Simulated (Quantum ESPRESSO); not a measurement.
# 1T-PdTe2, 1 layer, stepped through biaxial strain, part 2 of 6

What law, if any, do the results for 1T-PdTe2, 1 layer follow against biaxial strain?

Quantum ESPRESSO 7.5; plane-wave DFT, PBE, GBRV ultrasoft pseudopotentials.

So far. Step 2 (Variable-cell relaxation of the reference):  The last row is no step: it is a fresh SCF in the final cell with a new plane-wave basis, -0 meV from the row before.

### 3. Relaxation with pw.x, -4 %

m0.relax.in reads:

```
&control
  prefix = 'm0.relax'
  outdir = './out'
  pseudo_dir = './pseudo'
  nstep = 40
  forc_conv_thr = 0.0003
  calculation = 'relax'
  tstress = .true.
/
&system
  ibrav = 0
  nat = 3
  ntyp = 2
  ecutwfc = 50
  ecutrho = 250
  occupations = 'smearing'
  smearing = 'fd'
  degauss = 0.002
/
&electrons
  conv_thr = 1e-09
  mixing_beta = 0.4
  electron_maxstep = 120
  mixing_mode = 'plain'
/
&ions
/
ATOMIC_SPECIES
  Te  127.6000  te_pbe_v1.uspp.F.UPF
  Pd  106.4200  pd_pbe_v1.4.uspp.F.UPF
CELL_PARAMETERS angstrom
  3.87632079072000 0.00000000000000 0.00000000000000
  -1.93816039488000 3.35699227776000 0.00000000000000
  0.00000000000000 0.00000000000000 17.54099796700000
ATOMIC_POSITIONS crystal
  Te  0.666666666700 0.333333333300 0.420705059300
  Pd  0.000000000000 0.000000000000 0.500000000000
  Te  0.333333333300 0.666666666700 0.579294940700
K_POINTS automatic
  12 12 1 0 0 0
```

Launch:

```bash
$ OMP_NUM_THREADS=1 mpirun -n 4 pw.x -nk 4 -in m0.relax.in > m0.relax.out
```

Output:

```text
[banner, memory and clock lines left out]
Program PWSCF v.7.5 starts
[citation notice left out]

[...]
Message from routine setup:
[...]
bravais-lattice index     =            0
     lattice parameter (alat)  =       7.3252  a.u.
     unit-cell volume          =    1540.3555 (a.u.)^3
     number of atoms/cell      =            3
     number of atomic types    =            2
     number of electrons       =        28.00
     number of Kohn-Sham states=           18
     kinetic-energy cutoff     =      50.0000  Ry
     charge density cutoff     =     250.0000  Ry
     scf convergence threshold =      1.0E-09
     mixing beta               =       0.4000
     number of iterations used =            8  plain     mixing
     energy convergence thresh.=      1.0E-04
     force convergence thresh. =      3.0E-04
     Exchange-correlation=  SLA  PW   PBX  PBC
                           (   1   4   3   4   0   0   0)
     nstep                     =           40

[...]
PseudoPot. # 1 for Te read from file:
     ./pseudo/te_pbe_v1.uspp.F.UPF
     Pseudo is Ultrasoft + core correction, Zval =  6.0
     Generated by new atomic code, or converted to UPF format
     Using radial grid of  891 points,  5 beta functions with:
                l(1) =   0
                l(2) =   0
                l(3) =   1
                l(4) =   1
                l(5) =   2
     Q(r) pseudized with  6 coefficients,  rinner =    1.800   1.800   1.800
                                                       1.800   1.800

     PseudoPot. # 2 for Pd read from file:
     ./pseudo/pd_pbe_v1.4.uspp.F.UPF
     Pseudo is Ultrasoft + core correction, Zval = 16.0
     Generated by new atomic code, or converted to UPF format
     Using radial grid of  887 points,  6 beta functions with:
                l(1) =   0
                l(2) =   0
                l(3) =   1
                l(4) =   1
                l(5) =   2
                l(6) =   2
     Q(r) pseudized with  8 coefficients,  rinner =    1.130   1.130   1.130
                                                       1.130   1.130

     atomic species   valence    mass     pseudopotential
     Te                6.00   127.60000     Te( 1.00)
     Pd               16.00   106.42000     Pd( 1.00)

     12 Sym. Ops., with inversion, found

[...]
number of k points=    19  Fermi-Dirac smearing, width (Ry)=  0.0020
[...]
Dense  grid:   102983 G-vectors     FFT dimensions: (  40,  40, 180)

     Smooth grid:    73805 G-vectors     FFT dimensions: (  36,  36, 150)

     Initial potential from superposition of free atoms

     starting charge      27.4996, renormalised to      28.0000

     negative rho (up, down):  7.918E-02 0.000E+00
     Starting wfcs are   20 randomized atomic wfcs

     per-process dynamical memory:    78.7 Mb

     Self-consistent Calculation

     iteration #  1     ecut=    50.00 Ry     beta= 0.40
     Davidson diagonalization with overlap
     ethr =  1.00E-02,  avg # of iterations =  5.1

     negative rho (up, down):  7.809E-02 0.000E+00

     total energy              =    -250.45141000 Ry
     estimated scf accuracy    <       2.97792834 Ry

     iteration #  2     ecut=    50.00 Ry     beta= 0.40
[...]
negative rho (up, down):  8.014E-02 0.000E+00

[...]
total energy              =    -251.44693002 Ry
     estimated scf accuracy    <       3.02702884 Ry

     iteration #  3     ecut=    50.00 Ry     beta= 0.40
[...]
negative rho (up, down):  8.090E-02 0.000E+00

[...]
total energy              =    -251.70152823 Ry
     estimated scf accuracy    <       0.14258869 Ry

     iteration #  4     ecut=    50.00 Ry     beta= 0.40
[...]
negative rho (up, down):  8.196E-02 0.000E+00

[...]
total energy              =    -251.73064170 Ry
     estimated scf accuracy    <       0.00753343 Ry

     iteration #  5     ecut=    50.00 Ry     beta= 0.40
[...]
negative rho (up, down):  8.209E-02 0.000E+00

[...]
total energy              =    -251.73224906 Ry
     estimated scf accuracy    <       0.00052694 Ry

     iteration #  6     ecut=    50.00 Ry     beta= 0.40
[...]
negative rho (up, down):  8.224E-02 0.000E+00

[...]
total energy              =    -251.73229200 Ry
     estimated scf accuracy    <       0.00015075 Ry

[...]
iteration # 10     ecut=    50.00 Ry     beta= 0.40
[...]
negative rho (up, down):  8.230E-02 0.000E+00

[...]
total energy              =    -251.73233080 Ry
     estimated scf accuracy    <       0.00000013 Ry

     iteration # 11     ecut=    50.00 Ry     beta= 0.40
[...]
negative rho (up, down):  8.230E-02 0.000E+00

[...]
total energy              =    -251.73233083 Ry
     estimated scf accuracy    <          5.5E-09 Ry

     iteration # 12     ecut=    50.00 Ry     beta= 0.40
[...]
negative rho (up, down):  8.230E-02 0.000E+00

[...]
total energy              =    -251.73233083 Ry
     estimated scf accuracy    <          2.9E-09 Ry

     iteration # 13     ecut=    50.00 Ry     beta= 0.40
[...]
negative rho (up, down):  8.230E-02 0.000E+00

[...]
End of self-consistent calculation

          k = 0.0000 0.0000 0.0000 (  9225 PWs)   bands (ev):

   -51.1960 -51.1960 -51.1688 -12.9389 -11.0910  -5.2519  -5.1433  -5.1433
    -3.6458  -3.6458  -2.0440  -0.7374   0.3386   0.3386   2.1405   2.1405
     3.8897   4.1659

          k = 0.0000 0.0962 0.0000 (  9193 PWs)   bands (ev):

   -51.1964 -51.1961 -51.1687 -12.8625 -11.0751  -5.1891  -5.1700  -5.1092
    -3.6957  -3.6697  -2.1064  -0.6220  -0.0468   0.2290   1.6162   2.0483
     4.0126   4.3502

[...]
the Fermi energy is     0.3111 ev

!    total energy              =    -251.73233083 Ry
     estimated scf accuracy    <          7.6E-10 Ry
     smearing contrib. (-TS)   =      -0.00016889 Ry
     internal energy E=F+TS    =    -251.73216194 Ry

     The total energy is F=E-TS. E is the sum of the following terms:
     one-electron contribution =    -828.79199603 Ry
     hartree contribution      =     419.41848878 Ry
     xc contribution           =     -60.31464500 Ry
     ewald contribution        =     217.95599031 Ry

     convergence has been achieved in  13 iterations

     negative rho (up, down):  8.230E-02 0.000E+00

     Forces acting on atoms (cartesian axes, Ry/au):

     atom    1 type  1   force =     0.00000000    0.00000000   -0.03749449
     atom    2 type  2   force =     0.00000000   -0.00000000    0.00000000
     atom    3 type  1   force =    -0.00000000   -0.00000000    0.03749449

     Total force =     0.053025     Total SCF correction =     0.000029

     Computing stress (Cartesian axis) and pressure

     negative rho (up, down):  8.230E-02 0.000E+00
          total   stress  (Ry/bohr**3)                   (kbar)     P=       27.05
   0.00021233  -0.00000000   0.00000000           31.23       -0.00        0.00
  -0.00000000   0.00021233   0.00000000           -0.00       31.23        0.00
   0.00000000   0.00000000   0.00012701            0.00        0.00       18.68

     BFGS Geometry Optimization
     Energy error            =      2.8E-03 Ry
     Gradient error          =      3.7E-02 Ry/Bohr

     number of scf cycles    =   1
     number of bfgs steps    =   0

     energy             new  =    -251.7323308268 Ry

     new trust radius        =       0.0374944908 bohr
     new conv_thr            =       0.0000000010 Ry

ATOMIC_POSITIONS (crystal)
Te               0.6666666667        0.3333333333        0.4195739247
Pd               0.0000000000       -0.0000000000        0.5000000000
Te               0.3333333333        0.6666666667        0.5804260753

[...]
NEW-OLD atomic charge density approx. for the potential

     negative rho (up, down):  8.232E-02 0.000E+00

     per-process dynamical memory:    85.4 Mb

[...]
!    total energy              =    -251.73486181 Ry
[...]
Total force =     0.042595     Total SCF correction =     0.000052
[...]
number of bfgs steps    =   1
[...]
energy             new  =    -251.7348618095 Ry
[...]
WARNING: bfgs curvature condition failed, Theta= 0.996
     new trust radius        =       0.0412439398 bohr
[...]
!    total energy              =    -251.73703662 Ry
[...]
Total force =     0.032112     Total SCF correction =     0.000010
[...]
number of bfgs steps    =   2
[...]
energy             new  =    -251.7370366215 Ry
[...]
new trust radius        =       0.0618659098 bohr
[...]
!    total energy              =    -251.73918219 Ry
[...]
Total force =     0.017002     Total SCF correction =     0.000017
[...]
number of bfgs steps    =   3
[...]
energy             new  =    -251.7391821948 Ry
[...]
new trust radius        =       0.0696091468 bohr
[...]
!    total energy              =    -251.74004636 Ry
[...]
Total force =     0.000554     Total SCF correction =     0.000007
[...]
number of bfgs steps    =   4
[...]
energy             new  =    -251.7400463584 Ry
[...]
new trust radius        =       0.0023466664 bohr
[...]
Self-consistent Calculation

     iteration #  1     ecut=    50.00 Ry     beta= 0.40
     Davidson diagonalization with overlap
     ethr =  1.00E-06,  avg # of iterations =  2.0

     Threshold (ethr) on eigenvalues was too large:
     Diagonalizing with lowered threshold

     Davidson diagonalization with overlap
     ethr =  2.45E-09,  avg # of iterations =  4.0

     negative rho (up, down):  8.186E-02 0.000E+00

     total energy              =    -251.74004725 Ry
     estimated scf accuracy    <       0.00000012 Ry

[...]
iteration #  7     ecut=    50.00 Ry     beta= 0.40
[...]
negative rho (up, down):  8.186E-02 0.000E+00

[...]
End of self-consistent calculation

          k = 0.0000 0.0000 0.0000 (  9225 PWs)   bands (ev):

   -50.9854 -50.9453 -50.9453 -12.5441 -11.1682  -5.0315  -4.6269  -4.6269
    -3.3534  -3.3534  -2.1639  -0.9955   0.4205   0.4205   1.9988   1.9988
     3.8197   4.3313

          k = 0.0000 0.0962 0.0000 (  9193 PWs)   bands (ev):

   -50.9853 -50.9457 -50.9454 -12.4720 -11.1419  -4.9609  -4.6718  -4.6004
    -3.4030  -3.3725  -2.2158  -0.8819   0.0372   0.3286   1.4908   1.9030
     3.9524   4.4334

[...]
the Fermi energy is     0.2301 ev

!    total energy              =    -251.74004728 Ry
     estimated scf accuracy    <          4.9E-12 Ry
     smearing contrib. (-TS)   =      -0.00021846 Ry
     internal energy E=F+TS    =    -251.73982882 Ry

     The total energy is F=E-TS. E is the sum of the following terms:
     one-electron contribution =    -809.01220177 Ry
     hartree contribution      =     409.66315908 Ry
     xc contribution           =     -60.19039247 Ry
     ewald contribution        =     207.79960634 Ry

     convergence has been achieved in   7 iterations

     negative rho (up, down):  8.186E-02 0.000E+00

     Forces acting on atoms (cartesian axes, Ry/au):

     atom    1 type  1   force =     0.00000000    0.00000000    0.00000263
     atom    2 type  2   force =     0.00000000   -0.00000000    0.00000000
     atom    3 type  1   force =     0.00000000    0.00000000   -0.00000263

     Total force =     0.000004     Total SCF correction =     0.000005
     SCF correction compared to forces is large: reduce conv_thr to get better values

     Computing stress (Cartesian axis) and pressure

     negative rho (up, down):  8.186E-02 0.000E+00
          total   stress  (Ry/bohr**3)                   (kbar)     P=        6.67
   0.00006849  -0.00000000   0.00000000           10.08       -0.00        0.00
  -0.00000000   0.00006849   0.00000000           -0.00       10.08        0.00
   0.00000000   0.00000000  -0.00000104            0.00        0.00       -0.15

     Energy error            =      9.2E-07 Ry
     Gradient error          =      2.6E-06 Ry/Bohr

     bfgs converged in   6 scf cycles and   5 bfgs steps
     (criteria: energy <  1.0E-04 Ry, force <  3.0E-04 Ry/Bohr)

     End of BFGS Geometry Optimization

     Final energy             =    -251.7400472778 Ry

     File ./out/m0.relax.bfgs deleted, as requested
Begin final coordinates

ATOMIC_POSITIONS (crystal)
Te               0.6666666667        0.3333333333        0.4142925399
Pd              -0.0000000000        0.0000000000        0.5000000000
Te               0.3333333333        0.6666666667        0.5857074601
End final coordinates

[...]
```

The job ended after 2 min (4 MPI ranks of Arm Neoverse V1, shared host; peak memory 0.72 GiB).

Step by step:

```csv
step,energy less that of the first step (eV),largest force (eV/Å)
1,0.0000,0.9640
2,-0.0344,0.7744
3,-0.0640,0.5838
4,-0.0932,0.3091
5,-0.1050,0.0101
6,-0.1050,0.0001
```

The atoms that moved most (Å):

```csv
atom,dx,dy,dz,length
Te1,0.000,0.000,-0.112,0.112
Te3,0.000,0.000,0.112,0.112
```

Final coordinates:

```cif
data_structure
_symmetry_space_group_name_H-M 'P 1'
_symmetry_Int_Tables_number 1
_cell_length_a 3.8763
_cell_length_b 3.8763
_cell_length_c 17.5410
_cell_angle_alpha 90.000
_cell_angle_beta 90.000
_cell_angle_gamma 120.000
_cell_volume 228.26
loop_
_atom_site_label
_atom_site_type_symbol
_atom_site_fract_x
_atom_site_fract_y
_atom_site_fract_z
_atom_site_occupancy
Te1 Te 0.66667 0.33333 0.41429 1
Pd2 Pd 0.00000 0.00000 0.50000 1
Te3 Te 0.33333 0.66667 0.58571 1
```

The relaxation lowers the energy by 35 meV an atom.

Numbers from this step:

- free energy: -3425.0978 eV
- energy at zero smearing: -3425.0963 eV
- Fermi energy: 0.2301 eV

### 4. SCF with pw.x, -4 %

The self-consistent run of this member.

m0.scf.in reads:

```
&control
  prefix = 'm0.scf'
  outdir = './out'
  pseudo_dir = './pseudo'
  calculation = 'scf'
  tprnfor = .true.
/
&system
  ibrav = 0
  nat = 3
  ntyp = 2
  ecutwfc = 40
  ecutrho = 200
  occupations = 'smearing'
  smearing = 'fd'
  degauss = 0.002
  nbnd = 18
/
&electrons
  conv_thr = 1e-09
  mixing_beta = 0.4
  electron_maxstep = 120
  mixing_mode = 'plain'
/
ATOMIC_SPECIES
  Te  127.6000  te_pbe_v1.uspp.F.UPF
  Pd  106.4200  pd_pbe_v1.4.uspp.F.UPF
CELL_PARAMETERS angstrom
  3.87632079072000 0.00000000000000 0.00000000000000
  -1.93816039488000 3.35699227776000 0.00000000000000
  0.00000000000000 0.00000000000000 17.54099796700000
ATOMIC_POSITIONS crystal
  Te  0.666666666700 0.333333333300 0.414292539900
  Pd  0.000000000000 0.000000000000 0.500000000000
  Te  0.333333333300 0.666666666700 0.585707460100
K_POINTS automatic
  12 12 1 0 0 0
```

Launch:

```bash
$ OMP_NUM_THREADS=1 mpirun -n 4 pw.x -nk 4 -in m0.scf.in > m0.scf.out
```

Output:

```text
[banner, memory and clock lines left out]
Program PWSCF v.7.5 starts
[citation notice left out]

[...]
Message from routine setup:
[...]
bravais-lattice index     =            0
     lattice parameter (alat)  =       7.3252  a.u.
     unit-cell volume          =    1540.3555 (a.u.)^3
     number of atoms/cell      =            3
     number of atomic types    =            2
     number of electrons       =        28.00
     number of Kohn-Sham states=           18
     kinetic-energy cutoff     =      40.0000  Ry
     charge density cutoff     =     200.0000  Ry
     scf convergence threshold =      1.0E-09
     mixing beta               =       0.4000
     number of iterations used =            8  plain     mixing
     Exchange-correlation=  SLA  PW   PBX  PBC
                           (   1   4   3   4   0   0   0)

[...]
PseudoPot. # 1 for Te read from file:
     ./pseudo/te_pbe_v1.uspp.F.UPF
     Pseudo is Ultrasoft + core correction, Zval =  6.0
     Generated by new atomic code, or converted to UPF format
     Using radial grid of  891 points,  5 beta functions with:
                l(1) =   0
                l(2) =   0
                l(3) =   1
                l(4) =   1
                l(5) =   2
     Q(r) pseudized with  6 coefficients,  rinner =    1.800   1.800   1.800
                                                       1.800   1.800

     PseudoPot. # 2 for Pd read from file:
     ./pseudo/pd_pbe_v1.4.uspp.F.UPF
     Pseudo is Ultrasoft + core correction, Zval = 16.0
     Generated by new atomic code, or converted to UPF format
     Using radial grid of  887 points,  6 beta functions with:
                l(1) =   0
                l(2) =   0
                l(3) =   1
                l(4) =   1
                l(5) =   2
                l(6) =   2
     Q(r) pseudized with  8 coefficients,  rinner =    1.130   1.130   1.130
                                                       1.130   1.130

     atomic species   valence    mass     pseudopotential
     Te                6.00   127.60000     Te( 1.00)
     Pd               16.00   106.42000     Pd( 1.00)

     12 Sym. Ops., with inversion, found

[...]
number of k points=    19  Fermi-Dirac smearing, width (Ry)=  0.0020
[...]
Dense  grid:    73805 G-vectors     FFT dimensions: (  36,  36, 150)

     Smooth grid:    52615 G-vectors     FFT dimensions: (  30,  30, 135)

     Initial potential from superposition of free atoms

     starting charge      27.4996, renormalised to      28.0000

     negative rho (up, down):  7.876E-02 0.000E+00
     Starting wfcs are   20 randomized atomic wfcs

     per-process dynamical memory:    57.4 Mb

     Self-consistent Calculation

     iteration #  1     ecut=    40.00 Ry     beta= 0.40
     Davidson diagonalization with overlap
     ethr =  1.00E-02,  avg # of iterations =  5.1

     negative rho (up, down):  7.802E-02 0.000E+00

     total energy              =    -250.39807045 Ry
     estimated scf accuracy    <       3.08627247 Ry

     iteration #  2     ecut=    40.00 Ry     beta= 0.40
[...]
negative rho (up, down):  7.987E-02 0.000E+00

[...]
total energy              =    -251.42567471 Ry
     estimated scf accuracy    <       3.48465854 Ry

     iteration #  3     ecut=    40.00 Ry     beta= 0.40
[...]
negative rho (up, down):  8.050E-02 0.000E+00

[...]
total energy              =    -251.70485716 Ry
     estimated scf accuracy    <       0.18098247 Ry

     iteration #  4     ecut=    40.00 Ry     beta= 0.40
[...]
negative rho (up, down):  8.150E-02 0.000E+00

[...]
total energy              =    -251.73762007 Ry
     estimated scf accuracy    <       0.00716288 Ry

     iteration #  5     ecut=    40.00 Ry     beta= 0.40
[...]
negative rho (up, down):  8.158E-02 0.000E+00

[...]
total energy              =    -251.73933002 Ry
     estimated scf accuracy    <       0.00050940 Ry

     iteration #  6     ecut=    40.00 Ry     beta= 0.40
[...]
negative rho (up, down):  8.174E-02 0.000E+00

[...]
total energy              =    -251.73935788 Ry
     estimated scf accuracy    <       0.00019020 Ry

     iteration #  7     ecut=    40.00 Ry     beta= 0.40
[...]
negative rho (up, down):  8.178E-02 0.000E+00

[...]
total energy              =    -251.73939272 Ry
     estimated scf accuracy    <       0.00009386 Ry

     iteration #  8     ecut=    40.00 Ry     beta= 0.40
[...]
negative rho (up, down):  8.179E-02 0.000E+00

[...]
total energy              =    -251.73940549 Ry
     estimated scf accuracy    <       0.00000169 Ry

     iteration #  9     ecut=    40.00 Ry     beta= 0.40
[...]
negative rho (up, down):  8.180E-02 0.000E+00

[...]
total energy              =    -251.73940639 Ry
     estimated scf accuracy    <       0.00000075 Ry

     iteration # 10     ecut=    40.00 Ry     beta= 0.40
[...]
negative rho (up, down):  8.180E-02 0.000E+00

[...]
total energy              =    -251.73940644 Ry
     estimated scf accuracy    <       0.00000012 Ry

     iteration # 11     ecut=    40.00 Ry     beta= 0.40
[...]
negative rho (up, down):  8.180E-02 0.000E+00

[...]
End of self-consistent calculation

          k = 0.0000 0.0000 0.0000 (  6649 PWs)   bands (ev):

   -50.9853 -50.9452 -50.9452 -12.5440 -11.1681  -5.0314  -4.6270  -4.6270
    -3.3534  -3.3534  -2.1638  -0.9954   0.4206   0.4206   1.9988   1.9988
     3.8448   4.3473

          k = 0.0000 0.0962 0.0000 (  6635 PWs)   bands (ev):

   -50.9852 -50.9456 -50.9453 -12.4719 -11.1417  -4.9609  -4.6719  -4.6005
    -3.4031  -3.3726  -2.2157  -0.8818   0.0374   0.3287   1.4908   1.9031
     3.9798   4.4511

[...]
the Fermi energy is     0.2302 ev

!    total energy              =    -251.73940648 Ry
     estimated scf accuracy    <          8.9E-10 Ry
     smearing contrib. (-TS)   =      -0.00021844 Ry
     internal energy E=F+TS    =    -251.73918804 Ry

     The total energy is F=E-TS. E is the sum of the following terms:
     one-electron contribution =    -809.01104918 Ry
     hartree contribution      =     409.66223753 Ry
     xc contribution           =     -60.18998268 Ry
     ewald contribution        =     207.79960629 Ry

     convergence has been achieved in  11 iterations

     negative rho (up, down):  8.180E-02 0.000E+00

     Forces acting on atoms (cartesian axes, Ry/au):

     atom    1 type  1   force =     0.00000000    0.00000000   -0.00003170
     atom    2 type  2   force =     0.00000000    0.00000000    0.00000000
     atom    3 type  1   force =    -0.00000000   -0.00000000    0.00003170

     Total force =     0.000045     Total SCF correction =     0.000012
     SCF correction compared to forces is large: reduce conv_thr to get better values

[...]
```

Run time: 14 s. Hardware: 4 MPI ranks; peak memory 0.47 GiB; 57 s of CPU time.

Numbers from this step:

- free energy: -3425.0891 eV
- energy at zero smearing: -3425.0876 eV
- Fermi energy: 0.2302 eV
- valence top, on the run's zero: 0.4206 eV
- conduction bottom, on the run's zero: 0.1207 eV

By band count these two levels touch or overlap: there is no gap, and they are no band edges.

(Continued in part 3 of 6.)

[Logs are printed without paths, hosts, clocks, repeated set-up lines and the standing remarks that a program may print on its own settings, such as how far it seeks lower states.]

[Hosts, paths, dates, database ids (printed as entryN), source tags and the programs' standing remarks are cut or masked in the printed files.]

[Maps of the electrostatic potential energy from the unnamed code leave out the sawtooth potential of an applied field or a dipole correction, so their vacuum need not be flat; planar profiles and work functions include it.]
